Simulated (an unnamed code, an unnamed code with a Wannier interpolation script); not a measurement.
# From a coarse GW mesh to bands everywhere: SnS2 (1T monolayer), part 2 of 2

Aim: the G0W0 bands of SnS2 (1T monolayer) along the symmetry lines, with the gap off the mesh.

unnamed code; PBE, Wannier functions and G0W0, plane waves, PAW. Known limits of the many-body steps: not at the basis limit; no spin-orbit coupling.

So far. Step 2 (PBE bands): The gap is indirect, with the least direct gap 0.23 eV higher. Step 3 (Wannier functions (S:3p Sn:5p) on 24×24×1): Near the gap the model misses directly solved bands by 0.0 meV r.m.s. and by 0 meV at most in the window tested. This tests the starting bands, not the corrections carried with them.

## Step 4: G0W0 at every point of the mesh: 12×12×1 mesh, 561 empty bands, screening to 80 eV

Now the one-shot GW correction: screening in the RPA, then the self-energy of the levels asked for.

This step: G0W0 on PBE, plane waves, PAW.

File input.yaml:

```yaml
crystal:
  lattice:
    - [3.7045656243, 0.0, 0.0]
    - [-1.8522828121, 3.2082479406, 0.0]
    - [0.0, 0.0, 29.1]
  atoms:
    - { symbol: Sn, position: [0.0, 0.0, 0.5] }
    - { symbol: S, position: [0.3333333333, 0.6666666667, 0.550736403] }
    - { symbol: S, position: [0.6666666667, 0.3333333333, 0.449263597] }
  periodic: [true, true, false]
kpoints:
  mp_grid: { grid: [12, 12, 1] }
hamiltonian:
  xc: pbe
scf:
  occupations: { method: fixed }
gw:
  n_empty_bands: 561
  ecut_chi: 80.0
  qp_bands: [v5, c2]
  screening: { model: contour_deformation }
```

On the command line:

```
> dft run input.yaml --threads 12 --pin off --max-ram 27648MiB --backend cpu --events-out ev --progress --plain --runs-dir out
```

Numbers of over 12 decimals in the logs are rounded to 6 here.

Output:

```text
[...]
Crystal: 3 atoms, lattice volume = 345.858 Å³
Basis set: ecut = 420 eV, 6793 PW (Γ)
Bands: 17, of which v1, the nominal top of the filled ones, is band 13 counted from 1 (12 counted from 0)
Symmetry: 12 space group operations
[...]
k-points: 19 of 144
[...]
SCF iter   1: F=—  HF=-7829.477669 eV  |F-HF|=—  |Δ(HF+E_count)|=         —  Δρ=8.00e-4  dr2=4.98e-3  ethr=1.77e-3  ⟨swp⟩=8.1  Hψ=2036  notcnv=0  defer=37
[...]
SCF iter   7: F=-7829.477931 eV  HF=-7829.477931 eV  |F-HF|=8.32e-9  |Δ(HF+E_count)|=   3.01e-7  Δρ=2.07e-6  dr2=1.55e-8  ethr=3.85e-10  ⟨swp⟩=15.4  Hψ=2342  notcnv=0
SCF 1 converged in 7 iterations: F = -7829.477931 eV  dr2 = 1.55e-8
[...]
G₀W₀ screening: q 1/19
[... further progress lines ...]
SCF converged after 7 iterations
Free energy (F): -7829.477931 eV
[...]
Internal energy: -7829.477931 eV  (E = F + TS)
E sigma→0 (E₀):  -7829.477931 eV
Fermi energy:    -6.837654 eV
[...]
--- Band table (eV; the first three rows and the last of 19) ---
  k-point 0: bands = [... 9 lower, -7.3088, -7.3088, -6.9403, -6.9403, -4.5281, -3.0483, -1.4400, -1.4400]
  k-point 1: bands = [... 9 lower, -7.5335, -7.5240, -7.2157, -6.8654, -4.2305, -2.6592, -1.5689, -1.2729]
  k-point 2: bands = [... 9 lower, -7.9443, -7.8562, -7.4440, -6.8377, -3.9865, -2.2057, -1.2231, -0.8723]
  k-point 18: bands = [... 9 lower, -10.2507, -9.8307, -7.3906, -7.3906, -4.1703, -0.6341, -0.6341, 0.6314]
--- G₀W₀: contour deformation, 6 samples at zero and on the imaginary axis and 4 off it, 144 q-points, 561 empty bands' worth ---
  eigenvalues of the whole cell's RPA ε∞ on this k-mesh (on a slab, of 1 + 4πα/V) = 1.1568, 2.3709, 2.3709; static W/v taken at q = 0 is 0.648560
  bands read: the sum over 574 bands ends inside a degenerate multiplet in 1 slot, whose members it reads at an even weight; the widest, k=18: bands 574 to 575 (counted from 1) at 1/2 each
  `?` marks the rows in doubt; gw_qp.tsv's column doubts and the gw_qp event give each row's grounds
    ik  band        ε_KS         Σx   Σc(E_QP)       V_xc       Z   E_QP_lin       E_QP  E_QP is
     0     9     -7.5601   -17.2642     2.4489   -14.0363  0.7138    -8.3611    -8.3390  root
     0    10     -7.3088   -17.9084     1.9164   -15.3636  0.7294    -7.9475    -7.9372  root
     0    11     -7.3088   -17.9084     1.9164   -15.3636  0.7294    -7.9475    -7.9372  root
     0    12     -6.9403   -18.1272     1.7272   -15.8195  0.7288    -7.5293    -7.5207  root
     0    13     -6.9403   -18.1272     1.7272   -15.8195  0.7288    -7.5293    -7.5207  root
     0    14     -4.5281   -11.4153    -2.8866   -15.0163  0.7756    -3.8059    -3.8137  root
     0    15     -3.0483    -7.9824    -3.6277   -12.2393  0.7870    -2.4121    -2.4191  root
     1     9     -7.8730   -17.5467     2.0753   -14.8163  0.7180    -8.5444    -8.5280  root
     1    10     -7.5335   -17.8401     1.9728   -15.2321  0.7251    -8.1809    -8.1687  root
     1    11     -7.5240   -17.3348     2.4161   -14.1478  0.7148    -8.3161    -8.2949  root
     1    12     -7.2157   -17.7919     1.7868   -15.3960  0.7269    -7.8350    -7.8247  root
     1    13     -6.8654   -18.1222     1.7264   -15.8133  0.7300    -7.4561    -7.4478  root
     1    14     -4.2305   -11.8027    -2.9600   -15.5217  0.7659    -3.4609    -3.4715  root
     1    15     -2.6592    -8.2377    -3.7075   -12.6014  0.7785    -1.9940    -2.0031  root
[...]
4     9    -10.3867   -17.2394     3.0652   -13.3595  0.6856   -11.0053   -11.2014  root ?
[...]
5     9    -10.8208   -17.1725     3.2612   -13.1168  0.9045   -11.7687   -11.6154  root ?
[...]
6     9    -10.9822   -17.1140     3.3370   -12.9890  0.8307   -11.8981   -11.7702  root ?
[...]
9     9    -10.0722   -17.2087     3.0673   -13.4713  0.6240   -10.6535   -10.7422  root ?
[...]
11     9    -10.8851   -17.1357     3.2954   -13.0502  0.8678   -11.8195   -11.6752  root ?
[...]
13     9    -10.3380   -17.1090     3.0339   -13.2918  0.6720   -10.9624   -11.1214  root ?
[...]
14     9    -10.6532   -17.1341     3.1840   -13.1522  0.9029   -11.5556   -11.4511  root ?
[...]
15     9    -10.7476   -17.1513     3.2420   -13.1172  0.8962   -11.6680   -11.5398  root ?
[...]
16    10     -9.9056   -17.3755     3.1254   -13.6664  0.6454   -10.5095   -10.4893  root ?
[...]
17    10    -10.1020   -17.2534     3.0730   -13.4980  0.6319   -10.6873   -10.7845  root ?
[...]
18     9    -10.2507   -17.2764     3.0904   -13.4329  0.6378   -10.8307   -11.0039  root ?
    18    10    -10.2507   -17.2764     3.0904   -13.4329  0.6378   -10.8307   -11.0039  root ?
    18    11     -9.8307   -17.1108     2.9341   -13.4866  0.6638   -10.5026   -10.5208  root
    18    12     -7.3906   -17.6943     2.2285   -14.7554  0.7154    -8.1181    -8.1010  root
    18    13     -7.3906   -17.6943     2.2285   -14.7554  0.7154    -8.1181    -8.1010  root
    18    14     -4.1703   -11.1943    -3.2450   -15.2750  0.7474    -3.3173    -3.3345  root
    18    15     -0.6341    -7.7872    -4.0898   -12.6598  0.7830     0.1907     0.1487  root
```

The job ended after 8.7 min (12 threads of Intel Xeon 6975P-C (Granite Rapids), shared host; peak memory 8.7 GiB; 1.6 h of CPU time).

Numbers from this step:

```yaml
bands_summed: 574
plane_waves_in_the_screening_matrix: 589
q_points_in_the_mesh: 144
g0w0_gap_on_the_mesh: 2.877 eV
k_of_the_valence_top: 0, 0.1667, 0
k_of_the_conduction_bottom: 0, -0.5, 0
starting_gap_on_the_mesh: 1.578 eV
z_at_the_valence_top: 0.7298
z_at_the_conduction_bottom: 0.7669
least_direct_g0w0_gap_on_the_computed_points: 3.142 eV
```

The gap on the mesh goes from 1.58 eV to 2.88 eV, a correction of +1.30 eV. Between the two edge states, bare exchange in place of the xc potential would open the gap by 5.90 eV, and correlation takes back 4.60 eV.

## Step 5: Interpolating the corrections

A script adds the corrections, carried to the Wannier functions and back, to the PBE levels, along the path and on a 26×26×1 mesh.

- G0W0 gap over the zone: 2.872 eV
- conduction bottom at: M
- starting gap over the zone: 1.576 eV
- least direct G0W0 gap: 3.142 eV
- G0W0 gap on the mesh: 2.877 eV
- valence width, start: 4.147 eV
- valence width, G0W0: 4.348 eV
- gap by a rigid shift: 2.874 eV

Levels solved directly plus the interpolated quasiparticle correction. Limits: finite bands, cutoff and mesh; gap short on this mesh; no spin-orbit coupling. Quasiparticle bands along the path, in eV, zero at the valence-band top of each set:

| point | band 10 | band 11 | band 12 | band 13 | band 14 |
| --- | --- | --- | --- | --- | --- |
| Γ | -0.51 | -0.51 | -0.10 | -0.10 | 3.61 |
| halfway | -1.70 | -1.58 | -0.67 | -0.07 | 3.92 |
| M | -2.21 | -1.99 | -0.57 | -0.27 | 2.87 |
| halfway | -2.96 | -2.28 | -0.74 | -0.51 | 3.69 |
| K | -3.58 | -3.10 | -0.68 | -0.68 | 4.09 |
| halfway | -2.61 | -1.30 | -0.81 | -0.39 | 4.25 |
| Γ | -0.51 | -0.51 | -0.10 | -0.10 | 3.61 |

The same for PBE:

| point | band 10 | band 11 | band 12 | band 13 | band 14 |
| --- | --- | --- | --- | --- | --- |
| Γ | -0.47 | -0.47 | -0.11 | -0.11 | 2.31 |
| M | -2.17 | -1.90 | -0.42 | -0.23 | 1.58 |
| K | -3.42 | -3.00 | -0.56 | -0.56 | 2.66 |
| Γ | -0.47 | -0.47 | -0.11 | -0.11 | 2.31 |

The first set of quasiparticle bands as a text plot (rows in eV):

```
    4.2 |   ++++++                   ++++++++++++++++++++++++
    3.8 | ++      ++               ++                        +++
    3.4 |+          ++++        +++                             +
    3.1 |               ++++  ++
    2.7 |                   ++
    2.3 |
    2.0 |
    1.6 |
    1.3 |
    0.9 |
    0.5 |
    0.2 |     **
   -0.2 |*****  ***************                *****     ********
   -0.5 |*****    *****************************     *******  ****
   -0.9 |*********                 ******  **********************
   -1.3 |   **  **                                  **     **
   -1.6 |         ****                            **
   -2.0 |     **    ***************            ***       **
   -2.4 |       **        ******   **        **       ***
   -2.7 |                       ***  ***   **     ****
   -3.1 |         **               **   ***  *****  **
   -3.4 |           **               ********     **
   -3.8 |             **             ****  *******
   -4.2 |               *************
         Γ                   M           K                      Γ
```

Corrections by starting level (eV, on the run's own energy scale, so only their differences matter):

| start | correction |
| --- | --- |
| -3.76 | −0.81 |
| -2.73 | −0.61 |
| -2.19 | −0.66 |
| -1.90 | −0.68 |
| -1.50 | −0.68 |
| -0.84 | −0.68 |
| -0.64 | −0.68 |
| -0.47 | −0.63 |
| -0.38 | −0.71 |
| -0.23 | −0.62 |
| -0.05 | −0.60 |
| 0.00 | −0.59 |
| 1.71 | +0.72 |
| 2.31 | +0.71 |
| 2.67 | +0.84 |
| 4.63 | +0.66 |
| 5.19 | +0.71 |
| 6.20 | +0.78 |

## Step 6: PBE+SOC bands, for comparison

The many-body steps leave out spin-orbit coupling, so its effect is taken from a two-component run, with twice the bands.

This step: DFT, PBE with spin-orbit coupling, plane waves, PAW.

input.yaml, the sections that differ from step 4:

```yaml
kpoints:
  mp_grid: { grid: [12, 12, 1] }
  band_path:
    path:
      - [0, 0, 0]
      - [0.5, 0, 0]
      - [0.3333333333333, 0.3333333333333, 0]
      - [0, 0, 0]
    npoints: 10
scf:
  occupations: { method: fermi_dirac, width: 0.02 }
  n_extra_bands: 10
magnetization:
  noncollinear: true
  spin_orbit: true
output:
  eigenvalues: true
  forces: true
  stress: true
# crystal, hamiltonian: as in step 4
# gw: removed
```

Output:

```text
[...]
non-collinear run that drives no moment, with spin-orbit: no starting moment large enough to seed its density (crystal.atoms[].spin), no starting occupations that ask for one, no magnetisation constraint and no magnetic field, so the semilocal B_xc is pinned to zero
Crystal: 3 atoms, lattice volume = 345.858 Å³
Basis set: ecut = 420 eV, 6793 PW (Γ), exchange–correlation on 50×50×400 points (8 copies of the dense FFT grid, shifted against one another)
Bands: 36, of which v1, the nominal top of the filled ones, is band 26 counted from 1 (25 counted from 0)
Symmetry: 12 space group operations + 12 with time reversal
[...]
k-points: 19 of 144
Projection manifold: j_resolved (fully-relativistic pseudo-atomic orbitals)
[...]
SCF iter   1: F=—  HF=-7832.143386 eV  |F-HF|=—  |Δ(HF+E_count)|=         —  Δρ=1.89e-2  dr2=1.82e0  dr2_m=0.00e0 (ungated)  ethr=3.10e-3  |M|=0.00e0 ∫|m|=0.00e0 μB  |m|>n=0.0e0 m-floor=0.0e0 τ_xc=0.0e0  β_m=0.30  ⟨swp⟩=15.6  Hψ=2958  notcnv=0  defer=4
[...]
SCF iter   8: F=-7831.625421 eV  HF=-7831.625421 eV  |F-HF|=7.16e-8  |Δ(HF+E_count)|=   2.05e-7  Δρ=4.61e-6  dr2=8.19e-8  dr2_m=0.00e0 (ungated)  ethr=3.85e-10  |M|=0.00e0 ∫|m|=0.00e0 μB  |m|>n=0.0e0 m-floor=0.0e0 τ_xc=0.0e0  ⟨swp⟩=20.1  Hψ=2831  notcnv=0
SCF 1 converged in 8 iterations: F = -7831.625421 eV  dr2 = 8.19e-8
[...]
SCF converged after 8 iterations
Magnetization: |M| = 0.0000 μB,  M = (+0.0000, +0.0000, +0.0000) μB
Absolute magnetization: 0.0000 μB (∫|m|)
  site 0: m = (+0.0000, +0.0000, +0.0000) μB, |m| = 0.0000 μB  (R = 1.07 Å)
  site 1: m = (+0.0000, +0.0000, +0.0000) μB, |m| = 0.0000 μB  (R = 1.07 Å)
  site 2: m = (+0.0000, +0.0000, +0.0000) μB, |m| = 0.0000 μB  (R = 1.07 Å)
Free energy (F): -7831.625421 eV
[...]
Internal energy: -7831.625421 eV  (E = F + TS)
E sigma→0 (E₀):  -7831.625421 eV
Fermi energy:    -6.034920 eV
[...]
--- Forces (eV/Å), atoms counted from 1 ---
  atom   1  Sn     0.00000000    -0.00000000     0.00000000
  atom   2  S     -0.00000000    -0.00000000     0.00539344
  atom   3  S      0.00000000     0.00000000    -0.00539344
  max |Σ_I F_I| component: 1.85e-17 eV/Å
--- 2D stress c σ (N/m, compression-positive) ---
       -0.081152       0.000000       0.000000
       -0.000000      -0.081152       0.000000
        0.000000       0.000000       0.000000
  P = ½ c Tr σ = -0.0812 N/m
--- Band table (eV; the first three rows and the last of 19) ---
  k-point 0: bands = [... 22 lower, -6.9617, -6.9617, -6.9157, -6.9157, -4.5228, -4.5228, -3.0873, -3.0873, ... 6 higher]
  k-point 1: bands = [... 22 lower, -7.2096, -7.2096, -6.8624, -6.8624, -4.2257, -4.2257, -2.7064, -2.7064, ... 6 higher]
  k-point 2: bands = [... 22 lower, -7.4406, -7.4406, -6.8351, -6.8351, -3.9837, -3.9837, -2.2504, -2.2504, ... 6 higher]
  k-point 18: bands = [... 22 lower, -7.3955, -7.3955, -7.3840, -7.3840, -4.1660, -4.1660, -0.7610, -0.7610, ... 6 higher]
  ° read free of the cell's end (the report's vacuum.weakly_bound_levels)
```

The job ended after 6.4 s (12 threads; peak memory 2.6 GiB; 69 s of CPU time).

Numbers from this step:

* filled bands: 26
* gap: 1.578 eV
* valence top at: k = (0.150, 0.000, 0.000)
* conduction bottom at: M
* least direct gap: 1.809 eV

The gap is that of PBE.

The electronic bands at the labelled points (eV, zero at the top of the highest nominally filled band):

| point | band 23 | band 24 | band 25 | band 26 | band 27 | band 28 | band 29 | band 30 |
| --- | --- | --- | --- | --- | --- | --- | --- | --- |
| Γ | -0.13 | -0.13 | -0.08 | -0.08 | 2.31 | 2.31 | 3.75 | 3.75 |
| halfway | -0.51 | -0.51 | -0.06 | -0.06 | 2.54 | 2.54 | 4.85 | 4.85 |
| M | -0.43 | -0.43 | -0.23 | -0.23 | 1.58 | 1.58 | 4.77 | 4.77 |
| halfway | -0.65 | -0.65 | -0.38 | -0.38 | 2.32 | 2.32 | 5.76 | 5.76 |
| K | -0.56 | -0.56 | -0.55 | -0.55 | 2.67 | 2.67 | 6.07 | 6.07 |
| halfway | -0.74 | -0.74 | -0.27 | -0.27 | 2.83 | 2.83 | 5.45 | 5.45 |
| Γ | -0.13 | -0.13 | -0.08 | -0.08 | 2.31 | 2.31 | 3.75 | 3.75 |

## Step 7: What came out

| Quantity | Value |
| --- | --- |
| PBE gap | 1.58 eV |
| G0W0 gap over the zone | 2.87 eV, indirect |
| least direct G0W0 gap, in the model | 3.14 eV |
| with the spin-orbit change | 2.87 eV |
| GW settings | 12×12×1 mesh, 561 empty bands, screening to 80 eV |
| known limits | not at the basis limit; no spin-orbit coupling |

In words: The Wannier model follows the PBE bands to under 1 meV r.m.s. near the gap. The G0W0 gap over the zone is 2.87 eV, indirect, from k = (0.140, 0.000, 0.000) to M; on the mesh alone it is 2.88 eV, nearly the same. The valence width in the model goes from 4.15 eV to 4.35 eV. PBE+SOC gives a gap of 1.58 eV on the same path, a spin-orbit change of +0.003 eV that would bring the G0W0 gap to 2.87 eV. Bands and cutoff are finite, so the gap is not at the basis limit. The miss can reach some tenths of an eV and take either sign; the mesh is an error of its own. Above the frozen window of the model the interpolated levels need not meet the computed ones, even at points of the mesh.

[Paths, hosts, dates, memory and timing lines, banners, echoed tables and standing remarks are left out of the program output.]

[Logs are printed without paths, hosts, clocks, repeated set-up lines and the standing remarks that a program may print on its own settings, such as how far it seeks lower states.]

[Runs of the session that timed out or met a known fault of the program may be left out.]

[Hosts, paths, dates, database ids (printed as entryN), source tags and the programs' standing remarks are cut or masked in the printed files.]
